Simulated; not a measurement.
# NaF (001) on W(100): work function and capacitance, part 2 of 2

Aim: how a film of NaF (001) changes the work function of W(100), and how thick it looks to a field.

Plane-wave DFT, PBE-D3(BJ), built-in PAW.

So far. Step 12 (Relaxing in the field, 9 atoms, units 2, field -0.1 V/Å): The dipole is 0.0620 e·Å.

## 13. Film on the metal, relaxed, 11 atoms, units 3

System of this step: 3 units of NaF (001) on W(100). The cell holds 11 atoms: 5 W, 3 Na and 3 F. Cell: a = 3.274 Å, b = 3.274 Å, c = 31.073 Å, α = 90.0°, β = 90.0°, γ = 90.0°. Regions: metal, 5 atoms (5 W); film, 6 atoms (3 Na and 3 F). Vacuum lies along c.

The input, input.yaml:

```yaml
crystal:
  lattice:
    - [3.2739044, 0.0, 0.0]
    - [0.0, 3.2739044, 0.0]
    - [0.0, 0.0, 31.0729729373]
  atoms:
    - { symbol: W, position: [0.0, 0.0, 0.2896407762] }
    - { symbol: W, position: [0.5, 0.5, 0.3390685615] }
    - { symbol: W, position: [0.0, 0.0, 0.3884963467] }
    - { symbol: W, position: [0.5, 0.5, 0.437924132] }
    - { symbol: W, position: [0.0, 0.0, 0.4873519173] }
    - { symbol: Na, position: [0.5, 0.5, 0.5613551356] }
    - { symbol: F, position: [0.0, 0.0, 0.5613551356] }
    - { symbol: Na, position: [0.0, 0.0, 0.6358571797] }
    - { symbol: F, position: [0.5, 0.5, 0.6358571797] }
    - { symbol: Na, position: [0.5, 0.5, 0.7103592238] }
    - { symbol: F, position: [0.0, 0.0, 0.7103592238] }
kpoints:
  mp_grid: { grid: [10, 10, 1] }
hamiltonian:
  xc: pbe
  dispersion: d3bj
scf:
  occupations: { method: fermi_dirac, width: 0.1 }
  convergence: { dr2_threshold: 1.0e-09 }
efield:
  axis: 3
  dipole_correction: true
  ramp_position: 0.97
  ramp_width: 0.06
relax:
  f_tol: 0.005
  max_steps: 90
  constraints: [{ sites: [0, 1] }]
output:
  write_potential: true
  write_density: true
  volumetric_format: npy
```

Launch:

```
dft run input.yaml --threads 4 --pin off --max-ram 12288MiB --backend cpu --events-out ev --progress --plain --runs-dir out
```

Run time: 1.8 min. Hardware: 4 threads of Arm Neoverse V1, shared host; peak memory 0.95 GiB.

The steps of the relaxation:

```csv
step,energy less that of the first step (eV),largest force component (eV/Å)
1,0.0000,2.1029
2,-0.0688,1.8852
3,-0.2206,0.2397
4,-0.2258,0.0830
5,-0.2262,0.0180
6,-0.2263,0.0093
7,-0.2263,0.0035
```

The run keeps the 8 symmetry operations that it works with, so distortions that break them were not tested.

The atoms that moved most (Å):

```csv
atom,dx,dy,dz,length
Na6,0.000,0.000,-0.209,0.209
F9,0.000,0.000,-0.180,0.180
Na10,0.000,0.000,-0.161,0.161
Na8,0.000,0.000,-0.150,0.150
W5,0.000,0.000,-0.149,0.149
F11,0.000,0.000,-0.145,0.145
F7,0.000,0.000,-0.140,0.140
W4,0.000,0.000,0.052,0.052
```

The relaxation took 7 steps and lowered the energy by 0.23 eV; the largest force on the free atoms ends at 0.0035 eV/Å.

The work function is now 1.38 eV, -2.69 eV from the bare metal.

## 14. Single point, 11 atoms, units 3, field 0.1 V/Å

The input, input.yaml:

```yaml
crystal:
  lattice:
    - [3.2739044, 0.0, 0.0]
    - [0.0, 3.2739044, 0.0]
    - [0.0, 0.0, 31.0729729373]
  atoms:
    - { symbol: W, position: [0.0, 0.0, 0.2896407762] }
    - { symbol: W, position: [0.5, 0.5, 0.3390685615] }
    - { symbol: W, position: [0.0, 0.0, 0.387461709] }
    - { symbol: W, position: [0.5, 0.5, 0.4396013688] }
    - { symbol: W, position: [0.0, 0.0, 0.4825668859] }
    - { symbol: Na, position: [0.5, 0.5, 0.5546354043] }
    - { symbol: F, position: [0.0, 0.0, 0.556850275] }
    - { symbol: Na, position: [0.0, 0.0, 0.6310414041] }
    - { symbol: F, position: [0.5, 0.5, 0.630066873] }
    - { symbol: Na, position: [0.5, 0.5, 0.7051815757] }
    - { symbol: F, position: [0.0, 0.0, 0.7056911396] }
kpoints:
  mp_grid: { grid: [10, 10, 1] }
hamiltonian:
  xc: pbe
  dispersion: d3bj
scf:
  occupations: { method: fermi_dirac, width: 0.1 }
  convergence: { dr2_threshold: 1.0e-10 }
efield:
  axis: 3
  dipole_correction: true
  ramp_position: 0.97
  ramp_width: 0.06
  amplitude: 0.1
output:
  write_potential: true
  write_density: true
  volumetric_format: npy
```

It took 32 s on 4 threads; peak memory 1 GiB.

The dipole is 0.266 e·Å.

## 15. Single point, 11 atoms, units 3, field -0.1 V/Å

Edit input.yaml of step 14 so:

```diff
@@ -30,3 +30,3 @@
   ramp_width: 0.06
-  amplitude: 0.1
+  amplitude: -0.1
 output:
```

The job ended after 43 s (4 threads; peak memory 1 GiB; 2.8 min of CPU time).

The dipole is 0.0527 e·Å.

## 16. Relaxing in the field, 11 atoms, units 3, field 0.1 V/Å

Edit input.yaml of step 15 so:

```diff
@@ -30,3 +30,7 @@
   ramp_width: 0.06
-  amplitude: -0.1
+  amplitude: 0.1
+relax:
+  f_tol: 0.001
+  max_steps: 60
+  constraints: [{ sites: [0, 1] }]
 output:
```

It took 64 s on 4 threads; peak memory 0.93 GiB.

The relaxation took 4 steps and lowered the energy by 1.2e-5 eV; the largest force on the free atoms ends at 7.9e-4 eV/Å.

The dipole is 0.266 e·Å.

## 17. Field on, atoms free, 11 atoms, units 3, field -0.1 V/Å

Edit input.yaml of step 16 so:

```diff
@@ -30,3 +30,3 @@
   ramp_width: 0.06
-  amplitude: 0.1
+  amplitude: -0.1
 relax:
```

It took 94 s on 4 threads; peak memory 0.93 GiB; 6.1 min of CPU time.

The relaxation took 5 steps and lowered the energy by 1.8e-5 eV; the largest force on the free atoms ends at 5.0e-4 eV/Å.

The dipole is 0.0544 e·Å.

## 18. Film on the metal, relaxed, 15 atoms, units 5

System of this step: 5 units of NaF (001) on W(100). The cell holds 15 atoms: 5 W, 5 Na and 5 F. Cell: a = 3.274 Å, b = 3.274 Å, c = 35.703 Å, α = 90.0°, β = 90.0°, γ = 90.0°. Regions: metal, 5 atoms (5 W); film, 10 atoms (5 Na and 5 F). Vacuum lies along c.

The input, input.yaml:

```yaml
crystal:
  lattice:
    - [3.2739044, 0.0, 0.0]
    - [0.0, 3.2739044, 0.0]
    - [0.0, 0.0, 35.7029729373]
  atoms:
    - { symbol: W, position: [0.0, 0.0, 0.2520798482] }
    - { symbol: W, position: [0.5, 0.5, 0.2950977851] }
    - { symbol: W, position: [0.0, 0.0, 0.3381157219] }
    - { symbol: W, position: [0.5, 0.5, 0.3811336587] }
    - { symbol: W, position: [0.0, 0.0, 0.4241515956] }
    - { symbol: Na, position: [0.5, 0.5, 0.4885579968] }
    - { symbol: F, position: [0.0, 0.0, 0.4885579968] }
    - { symbol: Na, position: [0.0, 0.0, 0.5533985355] }
    - { symbol: F, position: [0.5, 0.5, 0.5533985355] }
    - { symbol: Na, position: [0.5, 0.5, 0.6182390743] }
    - { symbol: F, position: [0.0, 0.0, 0.6182390743] }
    - { symbol: Na, position: [0.0, 0.0, 0.683079613] }
    - { symbol: F, position: [0.5, 0.5, 0.683079613] }
    - { symbol: Na, position: [0.5, 0.5, 0.7479201518] }
    - { symbol: F, position: [0.0, 0.0, 0.7479201518] }
kpoints:
  mp_grid: { grid: [10, 10, 1] }
hamiltonian:
  xc: pbe
  dispersion: d3bj
scf:
  occupations: { method: fermi_dirac, width: 0.1 }
  convergence: { dr2_threshold: 1.0e-09 }
efield:
  axis: 3
  dipole_correction: true
  ramp_position: 0.97
  ramp_width: 0.06
relax:
  f_tol: 0.005
  max_steps: 90
  constraints: [{ sites: [0, 1] }]
output:
  write_potential: true
  write_density: true
  volumetric_format: npy
```

It took 3.5 min on 4 threads; peak memory 1.3 GiB.

Step by step:

```csv
step,energy less that of the first step (eV),largest force component (eV/Å)
1,0.0000,2.1027
2,-0.0715,1.8782
3,-0.2233,0.2688
4,-0.2234,0.2650
5,-0.2289,0.0393
6,-0.2292,0.0120
7,-0.2293,0.0030
8,-0.2293,0.0014
```

Forces are held to the 8 operations that the run works with; a distortion that breaks them can't arise in this run.

The atoms that moved most (Å):

```csv
atom,dx,dy,dz,length
Na6,0.000,0.000,-0.211,0.211
F9,0.000,0.000,-0.183,0.183
F11,0.000,0.000,-0.174,0.174
F13,0.000,0.000,-0.173,0.173
Na10,0.000,0.000,-0.170,0.170
Na14,0.000,0.000,-0.164,0.164
Na12,0.000,0.000,-0.163,0.163
Na8,0.000,0.000,-0.158,0.158
```

The relaxed structure:

```cif
data_structure
_symmetry_space_group_name_H-M 'P 1'
_symmetry_Int_Tables_number 1
_cell_length_a 3.2739
_cell_length_b 3.2739
_cell_length_c 35.7030
_cell_angle_alpha 90.000
_cell_angle_beta 90.000
_cell_angle_gamma 90.000
_cell_volume 382.68
loop_
_atom_site_label
_atom_site_type_symbol
_atom_site_fract_x
_atom_site_fract_y
_atom_site_fract_z
_atom_site_occupancy
W1 W 0.00000 0.00000 0.25208 1
W2 W 0.50000 0.50000 0.29510 1
W3 W 0.00000 0.00000 0.33722 1
W4 W 0.50000 0.50000 0.38260 1
W5 W 0.00000 0.00000 0.41999 1
Na6 Na 0.50000 0.50000 0.48265 1
F7 F 0.00000 0.00000 0.48472 1
Na8 Na 0.00000 0.00000 0.54897 1
F9 F 0.50000 0.50000 0.54828 1
Na10 Na 0.50000 0.50000 0.61349 1
F11 F 0.00000 0.00000 0.61337 1
Na12 Na 0.00000 0.00000 0.67852 1
F13 F 0.50000 0.50000 0.67823 1
Na14 Na 0.50000 0.50000 0.74333 1
F15 F 0.00000 0.00000 0.74387 1
```

Running mean over 1.536 and then 2.315 Å of the planar mean; the ramp of the sawtooth is left out. The electron's electrostatic potential energy less the Fermi level by z:

```csv
z (Å),electron's electrostatic potential energy less the Fermi level (eV)
4,4.15
5,4.13
6,3.94
7,2.35
8,-2.90
9,-8.82
10,-11.6
11,-12.1
12,-11.8
13,-11.9
14,-12.4
15,-10.2
16,-6.73
17,-5.27
18,-4.72
19,-4.68
20,-4.72
21,-4.72
22,-4.69
23,-4.64
24,-4.62
25,-4.57
26,-4.52
27,-3.78
28,-0.597
29,1.22
30,1.34
31,1.36
32,1.36
```

The relaxation took 8 steps and lowered the energy by 0.23 eV; the largest force on the free atoms ends at 0.0014 eV/Å.

By hand: a sheet of dipoles makes a step −p/(ε₀A) in the electron's potential. With e/ε₀ = 180.95 V·Å, p = 0.1648 e·Å and A = 10.72 Å², that is −180.95 × (0.1648) / 10.72 = -2.782 eV, and the two vacuum levels of the run differ by -2.782 eV.

The work function is now 1.37 eV, -2.71 eV from the bare metal.

## 19. Single point, 15 atoms, units 5, field 0.1 V/Å

The input, input.yaml:

```yaml
crystal:
  lattice:
    - [3.2739044, 0.0, 0.0]
    - [0.0, 3.2739044, 0.0]
    - [0.0, 0.0, 35.7029729373]
  atoms:
    - { symbol: W, position: [0.0, 0.0, 0.2520798482] }
    - { symbol: W, position: [0.5, 0.5, 0.2950977851] }
    - { symbol: W, position: [0.0, 0.0, 0.3372215828] }
    - { symbol: W, position: [0.5, 0.5, 0.3825982547] }
    - { symbol: W, position: [0.0, 0.0, 0.4199896958] }
    - { symbol: Na, position: [0.5, 0.5, 0.4826542566] }
    - { symbol: F, position: [0.0, 0.0, 0.4847218664] }
    - { symbol: Na, position: [0.0, 0.0, 0.5489739251] }
    - { symbol: F, position: [0.5, 0.5, 0.5482836722] }
    - { symbol: Na, position: [0.5, 0.5, 0.6134912546] }
    - { symbol: F, position: [0.0, 0.0, 0.6133681889] }
    - { symbol: Na, position: [0.0, 0.0, 0.6785235966] }
    - { symbol: F, position: [0.5, 0.5, 0.6782280168] }
    - { symbol: Na, position: [0.5, 0.5, 0.7433335066] }
    - { symbol: F, position: [0.0, 0.0, 0.7438687369] }
kpoints:
  mp_grid: { grid: [10, 10, 1] }
hamiltonian:
  xc: pbe
  dispersion: d3bj
scf:
  occupations: { method: fermi_dirac, width: 0.1 }
  convergence: { dr2_threshold: 1.0e-10 }
efield:
  axis: 3
  dipole_correction: true
  ramp_position: 0.97
  ramp_width: 0.06
  amplitude: 0.1
output:
  write_potential: true
  write_density: true
  volumetric_format: npy
```

Run time: 66 s. Hardware: 4 threads; peak memory 1.4 GiB.

The dipole is 0.289 e·Å.

## 20. Single point, 15 atoms, units 5, field -0.1 V/Å

Edit input.yaml of step 19 so:

```diff
@@ -34,3 +34,3 @@
   ramp_width: 0.06
-  amplitude: 0.1
+  amplitude: -0.1
 output:
```

Elapsed: 61 s, on 4 threads; peak memory 1.4 GiB.

The dipole is 0.0286 e·Å.

## 21. Field on, atoms free, 15 atoms, units 5, field 0.1 V/Å

Edit input.yaml of step 20 so:

```diff
@@ -34,3 +34,7 @@
   ramp_width: 0.06
-  amplitude: -0.1
+  amplitude: 0.1
+relax:
+  f_tol: 0.001
+  max_steps: 60
+  constraints: [{ sites: [0, 1] }]
 output:
```

Wall time 1.9 min (4 threads); peak memory 1.3 GiB.

The relaxation took 4 steps and lowered the energy by 5.8e-5 eV; the largest force on the free atoms ends at 4.3e-4 eV/Å.

The dipole is 0.292 e·Å.

## 22. Relaxing in the field, 15 atoms, units 5, field -0.1 V/Å

Edit input.yaml of step 21 so:

```diff
@@ -34,3 +34,3 @@
   ramp_width: 0.06
-  amplitude: 0.1
+  amplitude: -0.1
 relax:
```

The job ended after 2.6 min (4 threads; peak memory 1.3 GiB; 10 min of CPU time).

The relaxation took 6 steps and lowered the energy by 8.6e-6 eV; the largest force on the free atoms ends at 8.5e-4 eV/Å.

The dipole is 0.0299 e·Å.

## 23. Work function against thickness

This step: plane-wave DFT, PBE-D3(BJ), built-in PAW; work function against the film's thickness.

The runs are now put side by side.

The work function, upper face by units of the film:

```csv
units of the film,"work function, upper face (eV)"
0.00,4.08
1.00,1.59
2.00,1.43
3.00,1.38
5.00,1.37
```

Table of dipole along the normal by units of the film:

```csv
units of the film,dipole along the normal (e·Å)
0.00,0.00341
1.00,0.152
2.00,0.161
3.00,0.164
5.00,0.165
```

## 24. A changed input

This step: plane-wave DFT, PBE-D3(BJ), built-in PAW.

System of this step: 1 unit of NaF (001) on W(100). The cell holds 7 atoms: 5 W, 1 Na and 1 F. Its edges and angles: a = 3.274 Å, b = 3.274 Å, c = 26.443 Å, α = 90.0°, β = 90.0°, γ = 90.0°. Regions: metal, 5 atoms (5 W); film, 2 atoms (1 Na and 1 F). Vacuum lies along c.

An input spoilt on purpose, to show how the run answers: it repeats the earlier run at 0.1 V/Å, 1 unit with efield.amplitude from 0.1 to 3.0, and scf.max_iter set to 60.

The input, input.yaml:

```yaml
crystal:
  lattice:
    - [3.2739044, 0.0, 0.0]
    - [0.0, 3.2739044, 0.0]
    - [0.0, 0.0, 26.4429729373]
  atoms:
    - { symbol: W, position: [0.0, 0.0, 0.3403550736] }
    - { symbol: W, position: [0.5, 0.5, 0.3984373565] }
    - { symbol: W, position: [0.0, 0.0, 0.4553153252] }
    - { symbol: W, position: [0.5, 0.5, 0.5165778652] }
    - { symbol: W, position: [0.0, 0.0, 0.5671640561] }
    - { symbol: Na, position: [0.5, 0.5, 0.6517044816] }
    - { symbol: F, position: [0.0, 0.0, 0.6546413415] }
kpoints:
  mp_grid: { grid: [10, 10, 1] }
hamiltonian:
  xc: pbe
  dispersion: d3bj
scf:
  occupations: { method: fermi_dirac, width: 0.1 }
  convergence: { dr2_threshold: 1.0e-10 }
  max_iter: 60
efield:
  axis: 3
  dipole_correction: true
  ramp_position: 0.97
  ramp_width: 0.06
  amplitude: 3.0
output:
  write_potential: true
  write_density: true
  volumetric_format: npy
```

It took 24 s on 4 threads; peak memory 0.75 GiB.

```csv
quantity,this run,earlier run,difference
dipole along the normal (e·Å),2.134,0.2286,1.9
```

The applied field differs between the two, so the dipoles differ in any case.

In so strong a field the program warns of density in the ramp of the sawtooth; these numbers are not the system's.

## 25. The same run with other settings

An input spoilt on purpose, to show how the run answers: it repeats the earlier run at 0.1 V/Å, 1 unit with efield.axis from 3 to 0, and scf.max_iter set to 60.

Edit input.yaml of step 24 so:

```diff
@@ -23,3 +23,3 @@
 efield:
-  axis: 3
+  axis: 0
   dipole_correction: true
@@ -27,3 +27,3 @@
   ramp_width: 0.06
-  amplitude: 3.0
+  amplitude: 0.1
 output:
```

It took 0.03 s on 4 threads; peak memory 0.03 GiB.

The program refused the input before any cycle.

The program's message: “Error: invalid value for `efield.axis`: must be in [1, 3]; got 0”

The fault put into the input: an axis of 0, outside the range 1 to 3.

## 26. Results

```
work function of the strained metal : 4.08 eV
work function with 1 unit           : 1.59 eV
work function with 2 units          : 1.43 eV
work function with 3 units          : 1.38 eV
work function with 5 units          : 1.37 eV
```

**Reading.** The thickest film changes the work function by -2.71 eV, to 1.37 eV; no ε of the film was obtained. The change is set by the first layers and then levels off. A fall is what compression of the metal's electron tail, or electrons passing from film to metal, would give. In some field runs the program warns of electrons in the vacuum, so the response of those films is left out. Film thickness counts from the metal's top layer to the film's top atom, and the fit includes the thinnest film, which has no interior. The metal is strained by 3.6 % against its tabulated lattice to fit the film, and one registry was run. In 8 runs of the series (-0.1 V/Å) the program warns that electrons reach the sawtooth's ramp, which makes dipole and work function less sure.

[Logs are printed without paths, hosts, clocks, repeated set-up lines and the standing remarks that a program may print on its own settings, such as how far it seeks lower states.]

[Hosts, paths, dates, database ids (printed as entryN), source tags and the programs' standing remarks are cut or masked in the printed files.]

[Maps of the electrostatic potential energy from the program leave out the sawtooth potential of an applied field or a dipole correction, so their vacuum need not be flat; planar profiles and work functions include it.]
